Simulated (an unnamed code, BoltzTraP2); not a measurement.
# BeBi2C (invented, chalcopyrite type): band edges, effective masses and transport, part 2 of 4

Wanted: the gap, valleys, effective masses and constant-relaxation-time transport of BeBi2C (invented, chalcopyrite type).

unnamed code; DFT PBEsol, scalar-relativistic, plane waves, PAW.

So far, gap on the ground-state mesh (eV): step 2 (a first look on a coarse mesh) 0.0477; step 3 (relaxing cell and atoms) 0.0299.

### 4. Relaxation

Band edges move by tens of meV for each per cent of volume, so cell and ions are relaxed before anything is read from the bands.

Input file input.yaml:

```yaml
crystal:
  lattice:
    - [-2.7868323392, 2.7868323392, 5.4575474521]
    - [2.7868323392, -2.7868323392, 5.4575474521]
    - [2.7868323392, 2.7868323392, -5.4575474521]
  atoms:
    - { symbol: Be, position: [0.0, 0.0, 0.0] }
    - { symbol: Be, position: [0.75, 0.25, 0.5] }
    - { symbol: C, position: [0.5, 0.5, 0.0] }
    - { symbol: C, position: [0.25, 0.75, 0.5] }
    - { symbol: Bi, position: [0.375, 0.8540074044, 0.9790074044] }
    - { symbol: Bi, position: [0.875, 0.3959925956, 0.0209925956] }
    - { symbol: Bi, position: [0.1459925956, 0.125, 0.5209925956] }
    - { symbol: Bi, position: [0.6040074044, 0.625, 0.4790074044] }
kpoints:
  mp_grid: { grid: [10, 10, 10] }
hamiltonian:
  xc: pbesol
scf:
  occupations: { method: gaussian, width: 0.1 }
output:
  forces: true
  stress: true
  eigenvalues: true
  write_density: true
  write_potential: true
  elf: true
  volumetric_format: npy
relax:
  adjacent_minimum: "off"
  f_tol: 0.005
  max_steps: 80
  cell: { stress_tol: 0.05 }
```

Command:

```sh
$ dft run input.yaml --threads 4 --pin off --max-ram 9216MiB --backend cpu --events-out ev --progress --plain --runs-dir out
```

Numbers of over 12 decimals in the logs are rounded to 6 here.

Log:

```text
[...]
Crystal: 8 atoms, lattice volume = 169.543 Å³
Basis set: ecut = 420 eV, 3323 PW (Γ), exchange–correlation on 90×90×90 points (8 copies of the dense FFT grid, shifted against one another)
Bands: 44, of which v1, the nominal top of the filled ones, is band 36 counted from 1 (35 counted from 0)
Symmetry: 8 space group operations
[...]
k-points: 102 of 1000 (time reversal used)
[...]
SCF iter   1: F=—  HF=-49634.655188 eV  |F-HF|=—  |Δ(HF+E_count)|=         —  Δρ=7.01e-3  dr2=1.15e-1  ethr=1.77e-3  ⟨swp⟩=7.5  Hψ=20441  notcnv=0
[...]
SCF iter   8: F=-49634.626082 eV  HF=-49634.626082 eV  |F-HF|=2.23e-9  |Δ(HF+E_count)|=   5.76e-8  Δρ=1.99e-6  dr2=1.16e-8  ethr=1.39e-10  ⟨swp⟩=14.7  Hψ=33492  notcnv=0
SCF 1 converged in 8 iterations: F = -49634.626082 eV  dr2 = 1.16e-8
[...]
relax step   1: F+E_penalty+E_count = -49634.62608231 eV  Δ(F+E_penalty+E_count) = +0.000e0 eV  max|allowed force component| = 1.759e-2 eV/Å  Δτ_max = 0.0000 Å  P = -0.167 GPa  Ω = 169.543 Å³  (8 SCF iters, dr2 threshold 1.00e-7 eV, accepted)
Crystal: 8 atoms, lattice volume = 168.813 Å³
Basis set: ecut = 420 eV, 3315 PW (Γ), exchange–correlation on 90×90×90 points (8 copies of the dense FFT grid, shifted against one another)
[...]
SCF iter   6: F=-49634.626600 eV  HF=-49634.626600 eV  |F-HF|=4.51e-10  |Δ(HF+E_count)|=   3.61e-9  Δρ=2.10e-6  dr2=1.10e-8  ethr=1.56e-10  ⟨swp⟩=10.9  Hψ=32526  notcnv=0
SCF 2 converged in 6 iterations: F = -49634.626600 eV  dr2 = 1.10e-8
[...]
relax step   2: F+E_penalty+E_count = -49634.62660023 eV  Δ(F+E_penalty+E_count) = -5.179e-4 eV  max|allowed force component| = 2.201e-2 eV/Å  Δτ_max = 0.0042 Å  P = +0.099 GPa  Ω = 168.813 Å³  energy of the carried Pulay correction = +4.046e-4 eV  (6 SCF iters, dr2 threshold 1.12e-7 eV, accepted)
Crystal: 8 atoms, lattice volume = 169.077 Å³
[...]
SCF iter   5: F=-49634.626664 eV  HF=-49634.626664 eV  |F-HF|=1.51e-8  |Δ(HF+E_count)|=   1.13e-8  Δρ=3.85e-6  dr2=4.45e-8  ethr=8.08e-11  ⟨swp⟩=10.2  Hψ=32093  notcnv=0
SCF 3 converged in 5 iterations: F = -49634.626664 eV  dr2 = 4.45e-8
[...]
relax step   3: F+E_penalty+E_count = -49634.62666352 eV  Δ(F+E_penalty+E_count) = -6.329e-5 eV  max|allowed force component| = 2.667e-3 eV/Å  Δτ_max = 0.0024 Å  P = +0.010 GPa  Ω = 169.077 Å³  energy of the carried Pulay correction = +2.580e-4 eV  (5 SCF iters, dr2 threshold 5.82e-8 eV, accepted)
[...]
SCF iter   6: F=-49634.626412 eV  HF=-49634.626412 eV  |F-HF|=7.28e-12  |Δ(HF+E_count)|=  1.46e-11  Δρ=2.54e-8  dr2=1.67e-12  ethr=1.00e-12  ⟨swp⟩=7.5  Hψ=23266  notcnv=0
SCF 4 converged in 6 iterations: F = -49634.626412 eV  dr2 = 1.67e-12
relax step   4: F+E_penalty+E_count = -49634.62641224 eV  Δ(F+E_penalty+E_count) = +2.513e-4 eV  max|allowed force component| = 2.625e-3 eV/Å  Δτ_max = 0.0000 Å  P = +0.009 GPa  Ω = 169.077 Å³  stress off target by 1.17e-2 GPa  SCF on the basis re-selected at this cell (its energy is not comparable with the rows above)  (6 SCF iters)
basis re-selected at this cell: Δ(F+E_penalty+E_count) = +2.513e-4 eV, ΔP = -0.001 GPa vs the last step (what re-selecting the basis moved, of the pressure what is left beyond the Pulay correction that the steps carried, after the strain that the cell walked since its last selection, with what the two solves' SCF thresholds leave and, on support functions, any second-order correction that the steps lacked; it is no m [...]
SCF converged after 6 iterations
Free energy (F): -49634.626412 eV
[...]
Internal energy: -49634.626022 eV  (E = F + TS)
E sigma→0 (E₀):  -49634.626217 eV
Entropy (-TS):   -0.000390 eV (-0.049 meV/atom)
Fermi energy:    9.873718 eV
[...]
--- Forces (eV/Å), atoms counted from 1 ---
  atom   1  Be    -0.00000000     0.00000000     0.00000000
  atom   2  Be    -0.00000000    -0.00000000     0.00000000
  atom   3  C     -0.00000000     0.00000000     0.00000000
  atom   4  C      0.00000000    -0.00000000     0.00000000
  atom   5  Bi     0.00262547    -0.00000000    -0.00000000
  atom   6  Bi    -0.00262547    -0.00000000     0.00000000
  atom   7  Bi    -0.00000000    -0.00262547    -0.00000000
  atom   8  Bi     0.00000000     0.00262547     0.00000000
  max |Σ_I F_I| component: 6.85e-17 eV/Å
--- Stress (GPa, compression-positive) ---
        0.011736       0.000000       0.000000
        0.000000       0.011736      -0.000000
        0.000000      -0.000000       0.003652
  P = ⅓ Tr σ = 0.0090 GPa (0.090 kbar)
--- Band table (eV; the first three rows and the last of 102) ---
  k-point 0: bands = [... 32 lower, 6.9573, 9.7278, 9.7278, 9.8455, 9.8882, 10.6065, 10.8572, 12.4342, ... 4 higher]
  k-point 1: bands = [... 32 lower, 7.0849, 8.7124, 9.5437, 9.6786, 10.6223, 10.7148, 11.3107, 12.2554, ... 4 higher]
  k-point 2: bands = [... 32 lower, 7.2052, 7.8466, 8.8011, 9.5550, 10.7803, 11.0289, 12.1540, 12.1597, ... 4 higher]
  k-point 101: bands = [... 32 lower, 7.5246, 7.5246, 8.4340, 8.4340, 10.2151, 10.2151, 11.1078, 11.1078, ... 4 higher]
--- Relaxed structure (3 steps of the walk, 3 accepted, 1 SCFs on fresh bases) ---
[...]
cell:  # Å, volume = 169.0771 Å³
    - [-2.784991, 2.784991, 5.449758]
    - [2.784991, -2.784991, 5.449758]
    - [2.784991, 2.784991, -5.449758]
  atoms:
    - { symbol: Be, position: [0, 0, 0] }
    - { symbol: Be, position: [0.75, 0.25, 0.5] }
    - { symbol: C, position: [0.5, 0.5, 0] }
    - { symbol: C, position: [0.25, 0.75, 0.5] }
    - { symbol: Bi, position: [0.375000, 0.854342, 0.979342] }
    - { symbol: Bi, position: [0.875, 0.395658, 0.020658] }
    - { symbol: Bi, position: [0.145658, 0.125000, 0.520658] }
    - { symbol: Bi, position: [0.604342, 0.625000, 0.479342] }
```

The job ended after 48 s (4 threads of Intel Xeon Platinum 8488C (Sapphire Rapids), shared host; peak memory 0.98 GiB).

The steps of the relaxation:

```tsv
step	energy less that of the first step (eV)	largest force component (eV/Å)	pressure (GPa)	volume (Å³)
1	0.0000	0.0176	-0.17	169.54
2	-0.0005	0.0220	0.10	168.81
3	-0.0006	0.0027	0.01	169.08
4*	-0.0003	0.0026	0.01	169.08
```

Relaxation steps marked * repeat the geometry before them on a plane-wave basis chosen anew for their cell, so energy and pressure can jump there.

The run keeps the 8 symmetry operations that it works with, so distortions that break them were not tested.

```tsv
conventional cell, symmetrised	before	after	change
a (Å)	5.574	5.570	-0.1 %
b (Å)	5.574	5.570	-0.1 %
c (Å)	10.915	10.900	-0.1 %
volume (Å³/atom)	21.19	21.13	-0.3 %
```

This step gave:

| Quantity | Value |
| --- | --- |
| free energy | -49634.6264 eV |
| energy at zero smearing | -49634.6262 eV |
| pressure | 0.009041 GPa |
| energy per atom | -6204.3283 eV |
| volume per atom | 21.13 Å³ |
| gap on the ground-state mesh | 0.04270 eV |
| direct gap on the ground-state mesh | 0.04270 eV |

Valence density in the ac plane of the conventional cell at fractional y = 0.000, with atoms of Be and C within 0.2 Å of it. It is the smooth field of the valence electrons, not physical close to the nuclei.

Values in e/Å³, 24 rows by 15 columns, each cell a mean:
```
0.1 0.2 0.2 0.1 0.1 0.1 0.0 0.0 0.0 0.1 0.1 0.1 0.2 0.2 0.2
0.2 0.2 0.2 0.1 0.1 0.1 0.1 0.1 0.1 0.1 0.1 0.1 0.2 0.2 0.2
0.1 0.1 0.1 0.1 0.1 0.1 0.1 0.1 0.1 0.1 0.1 0.1 0.1 0.1 0.1
0.1 0.1 0.1 0.1 0.1 0.2 0.2 0.2 0.2 0.2 0.2 0.1 0.1 0.1 0.1
0.0 0.1 0.1 0.1 0.1 0.2 0.2 0.2 0.2 0.2 0.2 0.1 0.1 0.1 0.0
0.0 0.0 0.1 0.1 0.2 0.2 0.2 0.1 0.1 0.2 0.2 0.1 0.1 0.1 0.0
0.0 0.1 0.1 0.1 0.2 0.2 0.2 0.1 0.2 0.2 0.2 0.1 0.1 0.1 0.0
0.1 0.1 0.1 0.2 0.2 0.2 0.2 0.2 0.2 0.2 0.2 0.2 0.1 0.1 0.1
0.1 0.1 0.2 0.2 0.2 0.2 0.2 0.1 0.1 0.2 0.2 0.2 0.2 0.1 0.1
0.3 0.3 0.2 0.2 0.1 0.1 0.1 0.1 0.1 0.1 0.1 0.2 0.2 0.2 0.3
1.0 0.7 0.4 0.2 0.1 0.1 0.1 0.0 0.0 0.1 0.1 0.1 0.3 0.5 0.9
1.6 1.2 0.5 0.2 0.1 0.1 0.0 0.0 0.0 0.0 0.1 0.1 0.3 0.9 1.5
1.5 1.1 0.5 0.2 0.1 0.1 0.0 0.0 0.0 0.1 0.1 0.2 0.4 0.8 1.4
0.7 0.5 0.3 0.2 0.2 0.1 0.1 0.1 0.1 0.1 0.1 0.2 0.3 0.4 0.6
0.2 0.2 0.2 0.2 0.2 0.2 0.1 0.1 0.1 0.2 0.2 0.2 0.2 0.2 0.2
0.1 0.1 0.2 0.2 0.2 0.3 0.3 0.3 0.3 0.3 0.2 0.2 0.2 0.1 0.1
0.1 0.1 0.1 0.1 0.2 0.4 0.8 1.0 0.9 0.6 0.3 0.2 0.1 0.1 0.1
0.0 0.0 0.1 0.1 0.2 0.6 1.3 1.6 1.5 0.9 0.3 0.1 0.1 0.1 0.0
0.0 0.0 0.1 0.1 0.2 0.5 1.1 1.5 1.4 0.8 0.3 0.1 0.1 0.0 0.0
0.1 0.1 0.1 0.1 0.2 0.3 0.5 0.7 0.6 0.4 0.2 0.1 0.1 0.1 0.1
0.1 0.1 0.1 0.2 0.2 0.2 0.2 0.2 0.2 0.2 0.2 0.2 0.2 0.1 0.1
0.2 0.2 0.2 0.2 0.2 0.1 0.1 0.1 0.1 0.1 0.2 0.2 0.2 0.2 0.2
0.2 0.2 0.2 0.2 0.1 0.1 0.1 0.1 0.1 0.1 0.1 0.2 0.2 0.2 0.2
0.1 0.2 0.2 0.2 0.1 0.1 0.0 0.0 0.0 0.1 0.1 0.1 0.2 0.2 0.1
```
Columns run along a (5.6 Å), rows up along c (10.9 Å), edges of the conventional cell, whose origin can differ from the input's. Atoms in or near the plane, at fractional coordinates: Be at (0.00, 0.00), Be at (0.50, 0.75), C at (0.00, 0.50), C at (0.50, 0.25).

ELF in the ac plane of the conventional cell at fractional y = 0.000, with atoms of Be and C within 0.2 Å of it. It is the smooth field of the valence electrons, not physical close to the nuclei.

Ten even steps from '0' (0.01) to '9' (0.78), each cell a mean:
```
025531000124540
466532111124565
555444333444555
223345656654332
011356423654210
001355100364210
013577301576420
124688745887531
223467655765432
654333323333356
897311100112589
389510000013795
599521000124897
997432111234689
544333322333445
123345676543321
012358989964210
001269835973100
000148857962100
112236898742211
345433454434554
578754212346776
368864101357874
026642100135740
```
Columns run along a (5.6 Å), rows up along c (10.9 Å), edges of the conventional cell, whose origin can differ from the input's. Atoms in or near the plane, at fractional coordinates: Be at (0.00, 0.00), Be at (0.50, 0.75), C at (0.00, 0.50), C at (0.50, 0.25).

Electrostatic potential energy in the ac plane of the conventional cell at fractional y = 0.000, with atoms of Be and C within 0.2 Å of it. With pseudopotentials it is smooth inside the atoms' cores, unlike the true potential.

Values in eV, 24 rows by 15 columns, each cell a mean:
```
-29 -13   5  10  12  12  12  12  12  12  12  11   8  -3 -24
 -1   4   9  10  11  11  12  12  12  12  11  11  10   7   1
 10  10  10  10  10  11  11  12  12  11  10  10  10  10  10
 12  12  11  10  10  10   9   8   9  10  10  10  11  11  12
 12  12  12  11  10   7  -2 -11  -7   4   9  11  12  12  12
 12  12  12  12  10   3 -20 -34 -29  -5   8  11  12  12  12
 12  12  12  12  10   4 -14 -29 -23  -2   8  11  12  12  12
 12  11  11  10  10   8   4  -1   1   7  10  10  10  11  12
 11  11  10   9   9  10  10  10  10  10  10   9   9  10  11
  9  10  10   9   9  11  12  12  12  11  10   9   9  10  10
-13   0   9  10  11  11  12  12  12  12  11  11  10   5  -9
-35 -23   5  11  12  12  12  12  12  12  12  11   9  -8 -34
-33 -16   6  11  11  11  12  12  12  12  11  11   9  -3 -29
  0   6   9   9   8  10  11  12  11  10   9   8   9   8   2
 11  10   8   6   6   8  10  11  11   9   7   6   7   9  11
 12  10   8   7   7   9  10  10  10   9   8   7   8  10  11
 12  11  10  10  10   8  -1 -14  -8   6   9  10  10  11  12
 12  12  12  11  11   4 -25 -35 -33  -6   9  11  11  12  12
 12  12  12  11  11   6 -18 -33 -28  -2  10  11  12  12  12
 12  12  11  10  10   9   6  -1   2   8  10  10  11  12  12
 12  11  10   9   9  10  11  11  11  10   9   9  10  11  12
  8   9  10   9   9  10  11  12  11  10   9   9  10   9   8
-11  -1   8  10  11  11  12  12  12  11  11  11   9   4  -7
-34 -18   4  10  12  12  12  12  12  12  12  11   8  -7 -30
```
Columns run along a (5.6 Å; values clipped at the 3rd and 97th percentile), rows up along c (10.9 Å), edges of the conventional cell, whose origin can differ from the input's. Atoms in or near the plane, at fractional coordinates: Be at (0.00, 0.00), Be at (0.50, 0.75), C at (0.00, 0.50), C at (0.50, 0.25).

### 5. Tighter thresholds

The runs that follow take small differences, which need a base closer to rest than an ordinary relaxation gives.

Input file input.yaml:

```yaml
crystal:
  lattice:
    - [-2.7849907106, 2.7849907106, 5.4497576928]
    - [2.7849907106, -2.7849907106, 5.4497576928]
    - [2.7849907106, 2.7849907106, -5.4497576928]
  atoms:
    - { symbol: Be, position: [0.0, 0.0, 0.0] }
    - { symbol: Be, position: [0.75, 0.25, 0.5] }
    - { symbol: C, position: [0.5, 0.5, 0.0] }
    - { symbol: C, position: [0.25, 0.75, 0.5] }
    - { symbol: Bi, position: [0.375, 0.854341636, 0.979341636] }
    - { symbol: Bi, position: [0.875, 0.395658364, 0.020658364] }
    - { symbol: Bi, position: [0.145658364, 0.125, 0.520658364] }
    - { symbol: Bi, position: [0.604341636, 0.625, 0.479341636] }
kpoints:
  mp_grid: { grid: [10, 10, 10] }
hamiltonian:
  xc: pbesol
scf:
  occupations: { method: fermi_dirac, width: 0.025 }
output:
  forces: true
  stress: true
  eigenvalues: true
relax:
  adjacent_minimum: "off"
  f_tol: 0.001
  max_steps: 60
  cell: { stress_tol: 0.01 }
```

Log:

```text
[...]
Crystal: 8 atoms, lattice volume = 169.077 Å³
Basis set: ecut = 420 eV, 3323 PW (Γ), exchange–correlation on 90×90×90 points (8 copies of the dense FFT grid, shifted against one another)
Bands: 44, of which v1, the nominal top of the filled ones, is band 36 counted from 1 (35 counted from 0)
Symmetry: 8 space group operations
[...]
- [2.785089, 2.785089, -5.449718]
  atoms:
    - { symbol: Be, position: [0, 0, 0] }
    - { symbol: Be, position: [0.750000, 0.250000, 0.500000] }
    - { symbol: C, position: [0.500000, 0.500000, 0] }
    - { symbol: C, position: [0.250000, 0.750000, 0.500000] }
    - { symbol: Bi, position: [0.375, 0.854375, 0.979375] }
    - { symbol: Bi, position: [0.875000, 0.395625, 0.020625] }
    - { symbol: Bi, position: [0.145625, 0.125000, 0.520625] }
    - { symbol: Bi, position: [0.604375, 0.625, 0.479375] }
[key lines of the parts left out:]
SCF converged after 6 iterations
Free energy (F): -49634.626324 eV
Fermi energy:    9.868569 eV
P = ⅓ Tr σ = 0.0001 GPa (0.001 kbar)
```

Run time: 43 s. Hardware: 4 threads; peak memory 0.97 GiB; 2.8 min of CPU time.

Little changed from the start: no atom moved by 0.005 Å and no cell edge by 0.1 %.

Numbers from this step:

```yaml
free_energy: -49634.6263 eV
energy_at_zero_smearing: -49634.6263 eV
pressure: 1.21e-4 GPa
volume_per_atom: 21.14 Å³
gap_on_the_ground_state_mesh: 0.04224 eV
direct_gap_on_the_ground_state_mesh: 0.04224 eV
```

### 6. Band mesh and path

Transport needs the bands over the whole zone. They are solved at fixed density on 12×12×12 points, with empty bands.

Input file input.yaml:

```yaml
crystal:
  lattice:
    - [-2.7850887587, 2.7850887587, 5.4497181371]
    - [2.7850887587, -2.7850887587, 5.4497181371]
    - [2.7850887587, 2.7850887587, -5.4497181371]
  atoms:
    - { symbol: Be, position: [0.0, 0.0, 0.0] }
    - { symbol: Be, position: [0.75, 0.25, 0.5] }
    - { symbol: C, position: [0.5, 0.5, 0.0] }
    - { symbol: C, position: [0.25, 0.75, 0.5] }
    - { symbol: Bi, position: [0.375, 0.8543750501, 0.9793750501] }
    - { symbol: Bi, position: [0.875, 0.3956249499, 0.0206249499] }
    - { symbol: Bi, position: [0.1456249499, 0.125, 0.5206249499] }
    - { symbol: Bi, position: [0.6043750501, 0.625, 0.4793750501] }
kpoints:
  mp_grid: { grid: [10, 10, 10] }
  band_path:
    path:
      - [[0.0, 0.0, 0.0], [0.0, 0.0, 0.5], [0.25, 0.25, 0.25], [0.0, 0.5, 0.0], [0.0, 0.0, 0.0], [0.5, 0.5, -0.5], [0.31529351, 0.68470649, -0.31529351]]
      - [[-0.31529351, 0.31529351, 0.31529351], [0.0, 0.0, 0.0]]
      - [[0.0, 0.0, 0.5], [-0.13058702, 0.13058702, 0.5]]
      - [[0.5, 0.5, -0.13058702], [0.5, 0.5, -0.5]]
    npoints: 8
hamiltonian:
  xc: pbesol
scf:
  occupations: { method: fermi_dirac, width: 0.025 }
  n_extra_bands: 14
output:
  eigenvalues: true
  boltztrap: { nscf_kmesh: [12, 12, 12] }
checkpoint:
  read: start.run
  write: ck
  compress: false
  write_wavefunctions: false
  write_every: 100000
```

Log:

```text
Warning: checkpoint.read: basis.xc_grid differs: saved 2, current 1 (points along each axis for each point of the dense box; where the key is left out runs that use forces, runs that use the stress, dielectric runs by a finite field, finite-displacement phonons, runs of phonons.displacement_patterns under a GGA or a meta-GGA, phonons by method: dfpt, dielectric runs by the response, runs on support functions, runs on [...]
[...]
Crystal: 8 atoms, lattice volume = 169.088 Å³
Basis set: ecut = 420 eV, 3323 PW (Γ)
Bands: 50, of which v1, the nominal top of the filled ones, is band 36 counted from 1 (35 counted from 0)
Symmetry: 8 space group operations
[...]
k-points: 102 of 1000 (time reversal used)
[...]
SCF iter   7: F=-49634.626305 eV  HF=-49634.626305 eV  |F-HF|=2.18e-11  |Δ(HF+E_count)|=  2.91e-11  Δρ=4.42e-9  dr2=1.97e-14  ethr=1.00e-12  ⟨swp⟩=1.7  Hψ=11865  notcnv=0
SCF 1 converged in 7 iterations: F = -49634.626305 eV  dr2 = 1.97e-14
[...]
NSCF: frozen V_eff on 76 k-points
[...]
SCF converged after 7 iterations
Free energy (F): -49634.626305 eV
[...]
Internal energy: -49634.626190 eV  (E = F + TS)
E sigma→0 (E₀):  -49634.626248 eV
Entropy (-TS):   -0.000116 eV (-0.014 meV/atom)
Fermi energy:    9.868589 eV
[...]
--- Band table (eV; the first three rows and the last of 102) ---
  k-point 0: bands = [... 32 lower, 6.9560, 9.7269, 9.7269, 9.8450, 9.8873, 10.6054, 10.8555, 12.4333, ... 10 higher]
  k-point 1: bands = [... 32 lower, 7.0837, 8.7114, 9.5431, 9.6777, 10.6213, 10.7136, 11.3091, 12.2546, ... 10 higher]
  k-point 2: bands = [... 32 lower, 7.2044, 7.8454, 8.8004, 9.5540, 10.7791, 11.0279, 12.1528, 12.1589, ... 10 higher]
  k-point 101: bands = [... 32 lower, 7.5238, 7.5238, 8.4326, 8.4326, 10.2138, 10.2138, 11.1069, 11.1069, ... 10 higher]
```

The job ended after 34 s (4 threads; peak memory 1 GiB).

This step gave:

```yaml
energy_at_zero_smearing: -49634.6262 eV
gap_on_the_ground_state_mesh: 0.04225 eV
direct_gap_on_the_ground_state_mesh: 0.04225 eV
```

Electronic bands along the path, in eV, zero at the Fermi level of the run; # counts the bands kept:

```tsv
point	#7	#8	#9	#10	#11	#12	#13	#14
Γ	-2.91	-0.14	-0.14	-0.02	0.02	0.74	0.99	2.56
halfway	-2.48	-2.03	-1.42	-0.40	0.89	1.23	2.33	2.40
X	-1.51	-1.51	-0.87	-0.87	0.10	0.10	2.47	2.47
halfway	-1.50	-1.50	-1.14	-1.14	0.48	0.48	2.30	2.30
P	-1.48	-1.48	-1.32	-1.32	0.83	0.83	2.08	2.08
halfway	-2.18	-1.80	-1.48	-1.29	1.01	1.10	2.14	2.36
N	-2.74	-2.03	-1.85	-0.99	1.44	1.57	1.95	1.97
halfway	-2.65	-2.08	-1.01	-0.43	1.11	1.30	1.84	1.89
Γ	-2.91	-0.14	-0.14	-0.02	0.02	0.74	0.99	2.56
halfway	-2.65	-1.98	-0.85	-0.85	0.67	0.97	1.47	1.76
M	-2.35	-2.35	-1.44	-1.44	0.34	0.34	1.24	1.24
halfway	-2.76	-1.96	-1.83	-1.35	0.49	0.93	1.37	1.79
S	-2.59	-2.33	-1.47	-0.93	0.57	1.52	1.55	2.38
jump to S0	-2.59	-2.33	-1.47	-0.93	0.57	1.52	1.55	2.38
halfway	-2.54	-2.05	-1.23	-0.70	1.16	1.67	1.77	2.08
Γ	-2.91	-0.14	-0.14	-0.02	0.02	0.74	0.99	2.56
jump to X	-1.51	-1.51	-0.87	-0.87	0.10	0.10	2.47	2.47
halfway	-1.53	-1.53	-0.97	-0.97	0.22	0.22	2.50	2.50
R	-1.62	-1.62	-1.19	-1.19	0.51	0.51	2.46	2.46
jump to G	-1.62	-1.62	-1.19	-1.19	0.51	0.51	2.46	2.46
halfway	-2.16	-2.16	-1.57	-1.57	0.88	0.88	1.79	1.79
M	-2.35	-2.35	-1.44	-1.44	0.34	0.34	1.24	1.24
```

No band crosses the Fermi level on this path.

(Continued in part 3 of 4.)

[Launcher and loader lines and one remark on files are left out of these logs.]

[Logs are printed without paths, hosts, clocks, repeated set-up lines and the standing remarks that a program may print on its own settings, such as how far it seeks lower states.]

[Hosts, paths, dates, database ids (printed as entryN), source tags and the programs' standing remarks are cut or masked in the printed files.]
